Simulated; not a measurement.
# 1T-IrSe2 bilayer (AA) in a perpendicular field

What dipole does a perpendicular field induce in the 1T-IrSe2 bilayer (AA)? A positive field points along +c.

Method: plane-wave DFT, PBE-D3(BJ), built-in PAW.

**1. The structure**

The cell holds 6 atoms: 4 Se and 2 Ir. Its edges and angles: a = 3.560 Å, b = 3.560 Å, c = 48.414 Å, α = 90.0°, β = 90.0°, γ = 120.0°. Regions: layer 1: 1T-IrSe2, 3 atoms (2 Se and 1 Ir); layer 2: 1T-IrSe2, 3 atoms (2 Se and 1 Ir). Vacuum lies along c.

**2. Relaxing the slab**

The starting cell is a guess, so the in-plane lattice and the atoms are relaxed first, with the slab cut off from its images along the normal.

input.yaml reads:

```yaml
crystal:
  lattice:
    - [3.560207, 0.0, 0.0]
    - [-1.7801035, 3.0832297047, 0.0]
    - [0.0, 0.0, 48.4144048641]
  atoms:
    - { symbol: Se, position: [0.6666666667, 0.3333333333, 0.4100019417] }
    - { symbol: Ir, position: [0.0, 0.0, 0.4389933384], spin: 1.0 }
    - { symbol: Se, position: [0.3333333333, 0.6666666667, 0.467984735] }
    - { symbol: Se, position: [0.6666666667, 0.3333333333, 0.532015265] }
    - { symbol: Ir, position: [0.0, 0.0, 0.5610066616], spin: -1.0 }
    - { symbol: Se, position: [0.3333333333, 0.6666666667, 0.5899980583] }
  periodic: [true, true, false]
magnetization:
  spin_polarized: true
kpoints:
  mp_grid: { grid: [12, 12, 1] }
hamiltonian:
  xc: pbe
  dispersion: d3bj
scf:
  occupations: { method: fermi_dirac, width: 0.05 }
  convergence: { dr2_threshold: 1.0e-09 }
relax:
  f_tol: 0.004
  max_steps: 90
  cell: {}
output:
  write_potential: true
  write_density: true
  volumetric_format: npy
```

Launch:

```
dft run input.yaml --threads 4 --pin off --max-ram 12288MiB --backend cpu --events-out ev --progress --plain --runs-dir out
```

Numbers of over 12 decimals in the logs are rounded to 6 here.

Log:

```text
Warning: relax.cell: scf.convergence.dr2_threshold = 1e-9 eV is looser than the 1.71316506264e-10 eV advised for a relaxation that steers and ends on the stress (1e-10 eV for each atom of the cell: 6, times the square of relax.cell.stress_2d_tol = 0.05 N/m over 18.7 Å (the atoms' height at the walk's start and 5 Å past either face), 2.672e-2 GPa, over a crystal's default 0.05). What an SCF threshold leaves in a stress goes as its square root, and in the free energy as the threshold itself, and one threshold admits the most on a small cell: [figures from the program's tests cut] Set scf.convergence.dr2_threshold to 1.71316506264e-10 eV or tighter. [rest of the remark cut]
Engine: dft, aarch64-unknown-linux-gnu
Pseudopotentials: kind: paw
Pseudopotential: Se, paw, valence charge 16, recommended cutoff 420 eV (normal), Se.paw
Pseudopotential: Ir, paw, valence charge 17, recommended cutoff 420 eV (normal), Ir.paw
Functional definition: PBE
  parameter kappa = 0.804
  parameter beta = 0.066725
  exchange = pbe_x(kappa = kappa, mu = beta*pi^2/3)
  correlation = pbe_c(beta = beta)
Crystal: 6 atoms, lattice volume = 531.442 Å³
Basis set: ecut = 420 eV, 10235 PW (Γ), exchange–correlation on 48×48×648 points (8 copies of the dense FFT grid, shifted against one another)
Bands: 60, of which v1, the nominal top of the filled ones, is band 49 counted from 1 (48 counted from 0)
Symmetry: 6 space group operations
Space group: P3m1 (ITA 156), of the structure as read, at distance tolerance 8.1e-5 Å
Magnetic group: BNS 164.87 (UNI 1317), of the structure as read, at distance tolerance 8.1e-5 Å
k-points: 19 of 144 (time reversal used)
Non-local potential: Se, projectors of the file, l = 0: 2, l = 1: 2, l = 2: 3, l = 3: 1
Non-local potential: Ir, projectors of the file, l = 0: 3, l = 1: 2, l = 2: 2, l = 3: 1
PAW form: soft (Blöchl's): semilocal exchange-correlation on the pseudo side does not see the compensation charge
PAW one-centre angular grid: Se, 590 points (default); XC on 64 Gauss nodes
PAW one-centre angular grid: Ir, 590 points (default); XC on 64 Gauss nodes
Initial density: superposition of atomic densities (neutral atoms: chi_scale 0, normalization atom)
Starting moments: Σ|m| = 2 μB on 2 of 6 sites
Starting magnetic order: antiferromagnet; an inversion exchanges its spin sublattices: spin-degenerate at every k-point
Initial wavefunctions: pseudopotential atomic-orbital guess
Functional: x = pbe(κ = 0.804, μ = 0.219515), c = pbe(β = 0.066725)
iter 1 solved again at ethr=1.06e-3 eV; its pass at ethr=3.10e-3 eV (dr2=1.04e0 eV) is discarded
SCF iter   1: F=—  HF=-45749.119838 eV  |F-HF|=—  |Δ(HF+E_count)|=         —  Δρ=1.06e-2 (↑1.06e-2 ↓1.06e-2)  dr2=1.02e0  dr2_m=6.98e-2  M=0.000 μB ∫|m|=1.686 μB  β_m=0.30  ethr=1.06e-3  ⟨swp⟩=4.4  Hψ=16045  notcnv=0
Mixer restart at iter 1: flushing history
preconditioner: auto → LDOS  [metal: Δε(μ)=0.034 eV  Ē_g=9.591 eV  σ=0.050 eV  W_gap=0.17  n_scr=60 (ndim 8)  ℏωp=10.4 eV  f_vac=0.745  D(μ)=4.81/eV (n_scr^D=18)]
spin=Collinear: LDOS preconditioning applied to the charge; magnetization (m = ρ↑ − ρ↓) channel mixes plain (no charge-response kernel on spin).
SCF iter   2: F=—  HF=-45749.506246 eV  |F-HF|=—  |Δ(HF+E_count)|=   3.86e-1  Δρ=7.64e-3 (↑7.64e-3 ↓7.63e-3)  dr2=3.99e-1  dr2_m=5.04e-2  M=0.000 μB ∫|m|=1.629 μB  β_m=0.57  ethr=1.04e-3  ⟨swp⟩=3.8  Hψ=4104  notcnv=0  defer=34
SCF iter   3: F=—  HF=-45750.063052 eV  |F-HF|=—  |Δ(HF+E_count)|=   5.57e-1  Δρ=2.27e-3 (↑2.27e-3 ↓2.27e-3)  dr2=1.30e-2  dr2_m=2.02e-2  M=0.000 μB ∫|m|=1.384 μB  β_m=0.68  ethr=4.07e-4  ⟨swp⟩=3.9  Hψ=4279  notcnv=0  defer=168
SCF iter   4: F=—  HF=-45750.181494 eV  |F-HF|=—  |Δ(HF+E_count)|=         —  Δρ=3.64e-3 (↑3.63e-3 ↓3.64e-3)  dr2=1.88e-3  dr2_m=6.39e-2  M=-0.000 μB ∫|m|=0.645 μB  β_m=0.68  ethr=1.33e-5  ⟨swp⟩=3.3  Hψ=5167  notcnv=0  defer=228
SCF iter   5: F=—  HF=-45750.179116 eV  |F-HF|=—  |Δ(HF+E_count)|=   2.38e-3  Δρ=1.86e-3 (↑1.86e-3 ↓1.86e-3)  dr2=1.40e-3  dr2_m=1.65e-2  M=-0.000 μB ∫|m|=0.424 μB  β_m=0.84  ethr=1.92e-6  ⟨swp⟩=3.8  Hψ=5222  notcnv=0  defer=228
SCF iter   6: F=—  HF=-45750.179781 eV  |F-HF|=—  |Δ(HF+E_count)|=   6.64e-4  Δρ=5.95e-4 (↑5.95e-4 ↓5.95e-4)  dr2=1.66e-3  dr2_m=1.44e-3  M=0.000 μB ∫|m|=0.151 μB  β_m=0.82  ethr=1.42e-6  ⟨swp⟩=3.1  Hψ=5256  notcnv=0  defer=228
SCF iter   7: F=—  HF=-45750.179317 eV  |F-HF|=—  |Δ(HF+E_count)|=   4.63e-4  Δρ=2.06e-4 (↑2.06e-4 ↓2.06e-4)  dr2=6.17e-5  dr2_m=2.00e-4  M=0.000 μB ∫|m|=0.064 μB  β_m=0.91  ethr=1.42e-6  ⟨swp⟩=3.0  Hψ=4880  notcnv=0  defer=228
SCF iter   8: F=—  HF=-45750.179344 eV  |F-HF|=—  |Δ(HF+E_count)|=   2.60e-5  Δρ=3.95e-5 (↑3.94e-5 ↓3.95e-5)  dr2=7.56e-6  dr2_m=6.45e-6  M=-0.000 μB ∫|m|=0.011 μB  β_m=0.87  ethr=6.30e-8  ⟨swp⟩=4.0  Hψ=5663  notcnv=0  defer=228
SCF iter   9: F=—  HF=-45750.179332 eV  |F-HF|=—  |Δ(HF+E_count)|=   1.15e-5  Δρ=9.06e-6 (↑9.00e-6 ↓9.06e-6)  dr2=7.32e-7  dr2_m=1.96e-7  M=-0.000 μB ∫|m|=0.001 μB  β_m=0.83  ethr=7.71e-9  ⟨swp⟩=3.6  Hψ=5126  notcnv=0  defer=228
SCF iter  10: F=—  HF=-45750.179334 eV  |F-HF|=—  |Δ(HF+E_count)|=   2.07e-6  Δρ=2.32e-6 (↑2.31e-6 ↓2.32e-6)  dr2=7.03e-8  dr2_m=1.15e-8  M=-0.000 μB ∫|m|=0.000 μB  β_m=0.82  ethr=7.47e-10  ⟨swp⟩=3.5  Hψ=5162  notcnv=0  defer=228
SCF iter  11: F=—  HF=-45750.179334 eV  |F-HF|=—  |Δ(HF+E_count)|=   1.84e-7  Δρ=7.07e-7 (↑7.06e-7 ↓7.07e-7)  dr2=7.33e-9  dr2_m=1.51e-9  M=-0.000 μB ∫|m|=0.000 μB  β_m=0.83  ethr=7.17e-11  ⟨swp⟩=3.5  Hψ=4617  notcnv=0  defer=228
SCF iter  12: F=—  HF=-45750.179334 eV  |F-HF|=—  |Δ(HF+E_count)|=   4.56e-8  Δρ=1.57e-7 (↑1.55e-7 ↓1.57e-7)  dr2=6.08e-10  dr2_m=4.25e-11  M=-0.000 μB ∫|m|=0.000 μB  β_m=0.73  ethr=7.48e-12  ⟨swp⟩=3.0  Hψ=4560  notcnv=0  defer=228
SCF iter  13: F=-45750.179334 eV  HF=-45750.179334 eV  |F-HF|=2.91e-10  |Δ(HF+E_count)|=   3.41e-9  Δρ=4.56e-8 (↑4.53e-8 ↓4.56e-8)  dr2=1.32e-10  dr2_m=1.49e-12  M=-0.000 μB ∫|m|=0.000 μB  ethr=1.00e-12  ⟨swp⟩=7.6  Hψ=15973  notcnv=0
WARN: the starting moments were not kept: the SCF closed with an absolute magnetisation of 8.3e-6 μB, where they sum to 2 μB in size (2 sites). That is at most 0.1 of that sum. Measured as dr2_m measures the in/out step, that magnetisation stands 4.2e-12 eV from none, at or under the dr2_threshold of 1.0e-9 eV: it is no larger than a step whose dr2_m would equal this threshold. The system may hold no moment; this SCF [...]
SCF 1 converged in 13 iterations: F = -45750.179334 eV  dr2 = 1.32e-10
[...]
SCF iter   4: F=—  HF=-45750.507292 eV  |F-HF|=—  |Δ(HF+E_count)|=   6.15e-4  Δρ=3.81e-6 (↑3.81e-6 ↓3.81e-6)  dr2=1.44e-7  dr2_m=2.21e-13  M=-0.000 μB ∫|m|=0.000 μB  β_m=0.72  ethr=9.14e-10  ⟨swp⟩=3.6  Hψ=4136  notcnv=0  defer=54
SCF iter   5: F=—  HF=-45750.507337 eV  |F-HF|=—  |Δ(HF+E_count)|=   4.55e-5  Δρ=4.65e-7 (↑4.65e-7 ↓4.64e-7)  dr2=7.41e-9  dr2_m=1.10e-13  M=-0.000 μB ∫|m|=0.000 μB  β_m=0.74  ethr=1.47e-10  ⟨swp⟩=3.3  Hψ=3994  notcnv=0  defer=74
SCF iter   6: F=—  HF=-45750.507452 eV  |F-HF|=—  |Δ(HF+E_count)|=   1.14e-4  Δρ=2.95e-7 (↑2.95e-7 ↓2.95e-7)  dr2=3.20e-9  dr2_m=2.28e-14  M=-0.000 μB ∫|m|=0.000 μB  β_m=0.78  ethr=7.56e-12  ⟨swp⟩=5.1  Hψ=6515  notcnv=0  defer=94
iter 7 met the thresholds in force, and the SCF goes on: an eigenvalue changes by 1.84 meV, over its tolerance of 0.06 meV (output.eigenvalues, Limitations)
SCF iter   7: F=-45750.507452 eV  HF=-45750.507452 eV  |F-HF|=2.64e-8  |Δ(HF+E_count)|=   1.04e-8  Δρ=1.11e-7 (↑1.11e-7 ↓1.10e-7)  dr2=4.07e-10  dr2_m=3.02e-15  M=-0.000 μB ∫|m|=0.000 μB  β_m=0.89  ethr=1.02e-12  ⟨swp⟩=22.4  Hψ=18992  notcnv=0
iter 8 met the thresholds in force, and the SCF goes on: an eigenvalue changes by 3.16 meV, over its tolerance of 0.05 meV (output.eigenvalues, Limitations)
SCF iter   8: F=-45750.507452 eV  HF=-45750.507452 eV  |F-HF|=1.91e-9  |Δ(HF+E_count)|=   2.42e-8  Δρ=1.71e-8 (↑1.70e-8 ↓1.71e-8)  dr2=1.33e-11  dr2_m=1.31e-16  M=-0.000 μB ∫|m|=0.000 μB  β_m=1.00  ethr=1.00e-12  ⟨swp⟩=9.7  Hψ=12875  notcnv=0
Mixer restart at iter 8: flushing history
SCF iter   9: F=-45750.507452 eV  HF=-45750.507452 eV  |F-HF|=4.47e-9  |Δ(HF+E_count)|=   2.69e-9  Δρ=8.31e-8 (↑8.31e-8 ↓8.30e-8)  dr2=3.98e-9  dr2_m=2.72e-17  M=-0.000 μB ∫|m|=0.000 μB  β_m=1.00  ethr=1.00e-12  ⟨swp⟩=1.4  Hψ=2314  notcnv=0  κ⁻¹=1.0e0(r=1)
SCF iter  10: F=-45750.507452 eV  HF=-45750.507452 eV  |F-HF|=1.31e-8  |Δ(HF+E_count)|=  9.46e-11  Δρ=1.33e-7 (↑1.33e-7 ↓1.33e-7)  dr2=1.28e-8  dr2_m=2.77e-17  M=-0.000 μB ∫|m|=0.000 μB  β_m=1.00  ethr=1.00e-12  ⟨swp⟩=1.1  Hψ=2282  notcnv=0  κ⁻¹=4.2e-2(r=2)
SCF iter  11: F=-45750.507452 eV  HF=-45750.507452 eV  |F-HF|=6.98e-10  |Δ(HF+E_count)|=  2.98e-10  Δρ=1.59e-8 (↑1.59e-8 ↓1.59e-8)  dr2=6.57e-11  dr2_m=2.46e-17  M=-0.000 μB ∫|m|=0.000 μB  ethr=1.00e-12  ⟨swp⟩=9.3  Hψ=12004  notcnv=0
the starting moments were not kept: the SCF closed with an absolute magnetisation of 2.0e-8 μB, where they sum to 2 μB in size (2 sites). That is at most 0.1 of that sum. Measured as dr2_m measures the in/out step, that magnetisation stands 4.3e-17 eV from none, at or under the dr2_threshold of 1.0e-9 eV: it is no larger than a step whose dr2_m would equal this threshold.
SCF 9 converged in 11 iterations: F = -45750.507452 eV  dr2 = 6.57e-11
relax step   9: F+E_penalty+E_count = -45750.50745163 eV  Δ(F+E_penalty+E_count) = -1.061e-3 eV  max|allowed force component| = 9.045e-4 eV/Å  Δτ_max = 0.0000 Å  P = -0.011 N/m  Ω = 563.955 Å³  fix = [c, alpha, beta]  reactions: c -0.000 N/m  stress off target by 1.12e-2 N/m on what of the cell is left free  SCF on the basis re-selected at this cell (its energy is not comparable with the rows above)  (11 SCF iters)
basis re-selected at this cell: Δ(F+E_penalty+E_count) = -1.061e-3 eV, ΔP = -0.007 N/m vs the last step (what re-selecting the basis moved, of the pressure what is left beyond the Pulay correction that the steps carried, after the strain that the cell walked since its last selection, with what the two solves' SCF thresholds leave and, on support functions, any second-order correction that the steps lacked; it is no measure of the basis error at this ecutwfc). The dense FFT grid was sized anew with the basis: this SCF ran on 25×25×324 points, the steps before it on 24×24×324, so part of this shift can come from that change (see relax.cell in the input reference). [rest of the remark cut]
WARN: The output density's exchange-correlation potential varies sharply where the density is thin. Do not read a vacuum level from v_tot or v_xc, or from such a field of the output density. On a cell that repeats whose density bears no net charge and no dipole along the vacuum's axis use v_es (v_loc + v_h of the components); under efield.dipole_correction with no amplitude use v_es + v_field, which holds any externa [...]
SCF converged after 11 iterations
an eigenvalue changed by more than its tolerance at an iteration that met the thresholds in force, so the SCF went on 2 times, its first undamped step at iteration 8: the last check found none over its tolerance
Magnetization: -0.0000 μB (49.0000 up, 49.0000 down)
Absolute magnetization: 0.0000 μB (∫|ρ↑−ρ↓|, with the PAW one-centre terms)
Spin contamination: 0.0000 ħ² per cell (⟨S²⟩ above its minimum at these occupations)
Per-site moments (μB) at R_I (Å): [(-3.5483557602821443e-9, 1.026695), (-6.828435732660791e-9, 1.026695), (-3.0083934733040077e-9, 1.030952), (1.9602183603380021e-10, 1.030952), (4.4580964221860933e-10, 1.026695), (7.505503157002061e-11, 1.026695)]
Free energy (F): -45750.507452 eV
Harris-Foulkes:  -45750.507452 eV  (|F-HF|=6.98e-10)
Internal energy: -45750.449742 eV  (E = F + TS)
E sigma→0 (E₀):  -45750.478597 eV
Entropy (-TS):   -0.057709 eV (-9.618 meV/atom)
Fermi energy:    -5.247508 eV
--- Per-component energies (eV) ---
  E_band       = -3585.016932
  E_kinetic    = 1721.348515
  E_local      = -679628.958405  (includes V_loc(G=0)·N_el)
  E_nonlocal   = -2230.629467
  E_hartree    = 338570.505173
  E_xc         = -951.783414
  E_vxc        = -991.697240  (∫ρ·V_xc dr)
  E_paw        = -26096.744866  (= ΣΔE_a)
  E_vpaw       = 403.910292  (= ΣTr[D̂ρ^β])
  E_aug_tail   = -0.002182  (compensation charges beyond the density's cutoff)
  E_ewald      = 322868.094335
  E_disp       = -2.279432  (pairwise vdW)
  E_smearing   = -0.057709  (= −TS)
  E_closure    = -0.000000  (closes the sum)
  Σ components = -45750.507452   (vs F -45750.507452, Δ=0.00e0)
--- Forces (eV/Å), atoms counted from 1 ---
  atom   1  Se     0.00000000     0.00000000     0.00090414
  atom   2  Ir     0.00000000    -0.00000000    -0.00057918
  atom   3  Se    -0.00000000    -0.00000000    -0.00024719
  atom   4  Se     0.00000000     0.00000000     0.00024614
  atom   5  Ir     0.00000000     0.00000000     0.00058057
  atom   6  Se     0.00000000     0.00000000    -0.00090454
  max |Σ_I F_I| component: 4.36e-8 eV/Å
--- 2D stress c σ (N/m, compression-positive) ---
       -0.011226       0.000000       0.000000
        0.000000      -0.011226       0.000000
        0.000000       0.000000      -0.000000
  P = ½ c Tr σ = -0.0112 N/m
--- Band table (eV; the first three rows and the last of 38) ---
  k-point 0 ↑: bands = [... 45 lower, -5.7982, -5.7982, -5.4362, -5.4362, -4.8486, -2.1839, -2.1839, -1.5732, ... 7 higher]
  k-point 1 ↑: bands = [... 45 lower, -5.6742, -5.6591, -5.3411, -5.2575, -4.4769, -2.6482, -2.3332, -2.1199, ... 7 higher]
  k-point 2 ↑: bands = [... 45 lower, -5.6524, -5.5270, -5.2037, -5.1581, -4.4934, -3.0447, -2.8016, -2.5919, ... 7 higher]
  k-point 18 ↓: bands = [... 45 lower, -6.9048, -5.8031, -5.8031, -5.4317, -5.4317, -3.2994, -3.2994, -2.2709, ... 7 higher]
  the weakly bound empty levels are not read free of the cell's end (no_gap_told)
--- Relaxed structure (8 steps of the walk, 8 accepted, 1 SCFs on fresh bases) ---
  F+E_penalty+E_count = -45750.50745163 eV   max|allowed force component| = 9.045e-4 eV/Å   (the final SCF, on the basis selected at the relaxed cell)
  cell:  # Å, volume = 563.9547 Å³
    - [3.667495, 0, 0]
    - [-1.833747, 3.176144, 0]
    - [0, 0, 48.4144048641]
  atoms:
    - { symbol: Se, position: [0.666667, 0.333333, 0.421450] }
    - { symbol: Ir, position: [2.7538301290873376e-18, 5.5076602581746876e-18, 0.448471] }
    - { symbol: Se, position: [0.333333, 0.666667, 0.475896] }
    - { symbol: Se, position: [0.666667, 0.333333, 0.524104] }
    - { symbol: Ir, position: [-2.75383013179915e-18, -5.5076602635983004e-18, 0.551529] }
    - { symbol: Se, position: [0.333333, 0.666667, 0.578550] }
```

Wall time 4.9 min (4 threads of Arm Neoverse V2, shared host); peak memory 1.6 GiB.

Step by step:

```csv
step,energy less that of the first step (eV),largest force component (eV/Å),volume (Å³)
1,0.0000,0.2588,531.44
2,-0.1695,0.1790,548.12
3,-0.2886,0.1424,553.79
4,-0.3137,0.2119,560.69
5,-0.3247,0.1314,565.55
6,-0.3268,0.0452,564.10
7,-0.3271,0.0044,563.69
8,-0.3271,0.0008,563.95
9*,-0.3281,0.0009,563.95
```

Relaxation steps marked * repeat the geometry before them on a plane-wave basis chosen anew for their cell, so energy and pressure can jump there.

The run keeps the 6 symmetry operations that it works with, so distortions that break them were not tested.

```csv
cell as run,before,after,change
a (Å),3.560,3.667,+3.0 %
b (Å),3.560,3.667,+3.0 %
```

The atoms that moved most (Å, along periodic axes as changes of fractional coordinates times the final cell, across vacuum about the mean position):

```csv
atom,dx,dy,dz,length
Se6,0.000,0.000,-0.554,0.554
Se1,0.000,0.000,0.554,0.554
Ir5,0.000,0.000,-0.459,0.459
Ir2,0.000,0.000,0.459,0.459
Se3,0.000,0.000,0.383,0.383
Se4,0.000,0.000,-0.383,0.383
```

The relaxed structure:

```xyz
6
Lattice="3.6675 0.0000 0.0000 -1.8337 3.1761 0.0000 0.0000 0.0000 48.4144" Properties=species:S:1:pos:R:3
Se    1.8337    1.0587   20.4043
Ir    0.0000    0.0000   21.7125
Se    0.0000    2.1174   23.0402
Se    1.8337    1.0587   25.3742
Ir    0.0000    0.0000   26.7019
Se    0.0000    2.1174   28.0101
```

Numbers from this step:

```yaml
energy_at_zero_smearing: -45750.4786 eV
```

The lattice constant a goes from 3.560 to 3.667 Å.

(Continued in part 2 of 3.)

[Logs are printed without paths, hosts, clocks, repeated set-up lines and the standing remarks that a program may print on its own settings, such as how far it seeks lower states.]

[Hosts, paths, dates, database ids (printed as entryN), source tags and the programs' standing remarks are cut or masked in the printed files.]

[Maps of the electrostatic potential energy from the program leave out the sawtooth potential of an applied field or a dipole correction, so their vacuum need not be flat; planar profiles and work functions include it.]
